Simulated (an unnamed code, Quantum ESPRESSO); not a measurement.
# honeycomb AsN, layer by layer, part 7 of 8

What does each added layer of honeycomb AsN bring in screening, and what does it do to the gap?

Quantum ESPRESSO 7.5; plane-wave DFT, PBEsol, GBRV ultrasoft pseudopotentials; geometry by the unnamed code with PAW datasets.

So far. Step 13 (Electrostatic potential, 2 layers): The slope in the vacuum is 0.100 eV/Å for an applied 0.10 V/Å, as it should be. Step 14 (Bands along a path, 2 layers: no field): Along this path the valence top lies between K and Γ and the conduction bottom at M.

## (19) SCF with pw.x, 3 layers: field 0.1 V/Å

The input, n3.f1.in:

```
&control
  prefix = 'n3.f1'
  outdir = './out'
  pseudo_dir = './pseudo'
  calculation = 'scf'
  tprnfor = .true.
  tefield = .true.
  dipfield = .true.
/
&system
  ibrav = 0
  nat = 6
  ntyp = 2
  ecutwfc = 40
  ecutrho = 200
  occupations = 'smearing'
  smearing = 'fd'
  degauss = 0.004
  edir = 3
  emaxpos = 0.97
  eopreg = 0.04
  eamp = 0.00194469
  nbnd = 19
/
&electrons
  conv_thr = 1e-09
  mixing_beta = 0.4
  electron_maxstep = 120
  mixing_mode = 'plain'
  startingpot = 'file'
/
ATOMIC_SPECIES
  N   14.0070  n_pbesol_v1.2.uspp.F.UPF
  As  74.9216  as_pbesol_v1.uspp.F.UPF
CELL_PARAMETERS angstrom
  2.95173865655396 0.00000000000000 -0.00000000000000
  -1.47586932827698 2.55628066190828 -0.00000000000000
  -0.00000000000000 -0.00000000000000 26.51000000000000
ATOMIC_POSITIONS crystal
  N   0.666666666667 0.333333333333 0.313727255547
  As  0.333333333333 0.666666666667 0.349680990574
  N   0.333333333333 0.666666666667 0.481516815247
  As  0.666666666667 0.333333333333 0.517767741018
  N   0.666666666667 0.333333333333 0.650600231457
  As  0.333333333333 0.666666666667 0.686706966157
K_POINTS automatic
  12 12 1 0 0 0
```

On the command line:

```bash
> cp -r out/n3.f0.save out/n3.f1.save
> OMP_NUM_THREADS=1 mpirun -n 4 pw.x -nk 4 -in n3.f1.in > n3.f1.out
```

What it wrote:

```text
[banner, memory and clock lines left out]
Program PWSCF v.7.5 starts
[...]
number of electrons       =        30.00
     number of Kohn-Sham states=           19
     kinetic-energy cutoff     =      40.0000  Ry
     charge density cutoff     =     200.0000  Ry
[...]
number of k points=    74  Fermi-Dirac smearing, width (Ry)=  0.0040
[...]
Dense  grid:    64713 G-vectors     FFT dimensions: (  25,  25, 225)
[...]
The initial density is read from file :
[...]
negative rho (up, down):  3.013E-04 0.000E+00
[...]
Starting wfcs are   24 randomized atomic wfcs
[...]
negative rho (up, down):  3.020E-04 0.000E+00
[...]
estimated scf accuracy    <       0.01839435 Ry
[...]
negative rho (up, down):  3.066E-04 0.000E+00
[...]
estimated scf accuracy    <      17.62203986 Ry
[...]
negative rho (up, down):  3.027E-04 0.000E+00
[...]
estimated scf accuracy    <       0.00921211 Ry
[...]
negative rho (up, down):  3.011E-04 0.000E+00
[...]
estimated scf accuracy    <       0.01005093 Ry
[...]
negative rho (up, down):  3.001E-04 0.000E+00
[...]
estimated scf accuracy    <       0.01018410 Ry
[...]
negative rho (up, down):  2.998E-04 0.000E+00
[...]
estimated scf accuracy    <       0.00941327 Ry
[...]
negative rho (up, down):  2.997E-04 0.000E+00
[...]
estimated scf accuracy    <       0.00909133 Ry
[...]
negative rho (up, down):  2.996E-04 0.000E+00
[...]
estimated scf accuracy    <       0.00873291 Ry
[...]
negative rho (up, down):  2.996E-04 0.000E+00
[...]
estimated scf accuracy    <       0.00858880 Ry
[...]
negative rho (up, down):  2.996E-04 0.000E+00
[...]
estimated scf accuracy    <       0.00851922 Ry
[...]
negative rho (up, down):  3.004E-04 0.000E+00
[...]
estimated scf accuracy    <       0.00907667 Ry
[...]
negative rho (up, down):  3.031E-04 0.000E+00
[...]
estimated scf accuracy    <       3.35980963 Ry
[...]
negative rho (up, down):  3.019E-04 0.000E+00
[...]
estimated scf accuracy    <       0.00635039 Ry
[...]
negative rho (up, down):  3.015E-04 0.000E+00
[...]
estimated scf accuracy    <       0.00782435 Ry
[...]
negative rho (up, down):  3.014E-04 0.000E+00
[...]
estimated scf accuracy    <       0.00838530 Ry
[...]
negative rho (up, down):  3.015E-04 0.000E+00
[...]
estimated scf accuracy    <       0.00689543 Ry
[...]
negative rho (up, down):  3.015E-04 0.000E+00
[...]
estimated scf accuracy    <       0.00717415 Ry
[...]
negative rho (up, down):  3.016E-04 0.000E+00
[...]
estimated scf accuracy    <       0.00698139 Ry
[...]
negative rho (up, down):  3.017E-04 0.000E+00
[...]
estimated scf accuracy    <       0.00635744 Ry
[...]
negative rho (up, down):  3.017E-04 0.000E+00
[...]
estimated scf accuracy    <       0.00577172 Ry
[...]
negative rho (up, down):  3.036E-04 0.000E+00
[...]
estimated scf accuracy    <       0.00551402 Ry
[...]
negative rho (up, down):  3.032E-04 0.000E+00
[...]
estimated scf accuracy    <       0.23447595 Ry
[...]
negative rho (up, down):  3.028E-04 0.000E+00
[...]
estimated scf accuracy    <       0.00237211 Ry
[...]
negative rho (up, down):  3.025E-04 0.000E+00
[...]
estimated scf accuracy    <       0.00023429 Ry
[...]
negative rho (up, down):  3.018E-04 0.000E+00
[...]
estimated scf accuracy    <       0.00020517 Ry
[...]
negative rho (up, down):  3.022E-04 0.000E+00
[...]
estimated scf accuracy    <       0.00666517 Ry
[...]
negative rho (up, down):  3.022E-04 0.000E+00
[...]
estimated scf accuracy    <       0.00160622 Ry
[...]
negative rho (up, down):  3.021E-04 0.000E+00
[...]
estimated scf accuracy    <       0.00096977 Ry
[...]
negative rho (up, down):  3.020E-04 0.000E+00
[...]
estimated scf accuracy    <       0.00008049 Ry
[...]
negative rho (up, down):  3.020E-04 0.000E+00
[...]
estimated scf accuracy    <       0.00000066 Ry
[...]
negative rho (up, down):  3.019E-04 0.000E+00
[...]
estimated scf accuracy    <       0.00001109 Ry
[...]
negative rho (up, down):  3.019E-04 0.000E+00
[...]
estimated scf accuracy    <       0.00000929 Ry
[...]
negative rho (up, down):  3.019E-04 0.000E+00
[...]
estimated scf accuracy    <       0.00000097 Ry
[...]
negative rho (up, down):  3.019E-04 0.000E+00
[...]
estimated scf accuracy    <       0.00000310 Ry
[...]
negative rho (up, down):  3.019E-04 0.000E+00
[...]
estimated scf accuracy    <       0.00001094 Ry
[...]
negative rho (up, down):  3.019E-04 0.000E+00
[...]
estimated scf accuracy    <       0.00000004 Ry
[...]
negative rho (up, down):  3.019E-04 0.000E+00
[...]
estimated scf accuracy    <       0.00000004 Ry
[...]
negative rho (up, down):  3.019E-04 0.000E+00
[...]
Computed dipole along edir(3) :
        Dipole                0.3583 Ry au,          0.9106 Debye
        Dipole field          0.0033 Ry au,
        E field amplitude [Ha a.u.]:  1.9447E-03
        Potential amp.       -0.1338 Ry
        Total length         48.0928 bohr
[...]
the Fermi energy is     0.0443 ev
!    total energy              =    -179.94912640 Ry
     estimated scf accuracy    <          8.6E-10 Ry
     smearing contrib. (-TS)   =      -0.00069902 Ry
     internal energy E=F+TS    =    -179.94842739 Ry
[...]
one-electron contribution =    -957.31108790 Ry
     hartree contribution      =     487.42405653 Ry
     xc contribution           =    -109.51628286 Ry
     ewald contribution        =     399.45508537 Ry
     electric field correction =      -0.00019852 Ry
     convergence has been achieved in  38 iterations
     negative rho (up, down):  3.019E-04 0.000E+00
[...]
Total force =     0.008309     Total SCF correction =     0.000090
[...]
```

Numbers from this step:

```
free energy                          : -2448.3326 eV
energy at zero smearing              : -2448.3278 eV
Fermi energy                         : 0.0443 eV
dipole along the normal              : 0.1896 e·Å
valence top, on the run's zero       : -0.08896 eV
conduction bottom, on the run's zero : 0.07766 eV
gap by band count                    : 0.1666 eV
```

## (20) Potential by pp.x, 3 layers

The input, n3.f1.pot.in:

```
&inputpp
  prefix = 'n3.f1'
  outdir = './out'
  filplot = 'n3.f1.pot.dat'
  plot_num = 11
/
```

On the command line:

```bash
> OMP_NUM_THREADS=1 mpirun -n 4 pp.x -in n3.f1.pot.in > n3.f1.pot.out
```

This step gave:

```
slope of the potential above                                          : 0.1001 eV/Å
upper vacuum line continued to the top atoms, over the valence top    : 3.941 eV
slope of the potential below                                          : 0.09981 eV/Å
lower vacuum line continued to the bottom atoms, over the valence top : 7.499 eV
```

The slope in the vacuum is 0.100 eV/Å for an applied 0.10 V/Å, as it should be.

[end of part 7 of 8]

[Logs are printed without paths, hosts, clocks, repeated set-up lines and the standing remarks that a program may print on its own settings, such as how far it seeks lower states.]

[Hosts, paths, dates, database ids (printed as entryN), source tags and the programs' standing remarks are cut or masked in the printed files.]

[Maps of the electrostatic potential energy from the unnamed code leave out the sawtooth potential of an applied field or a dipole correction, so their vacuum need not be flat; planar profiles and work functions include it.]
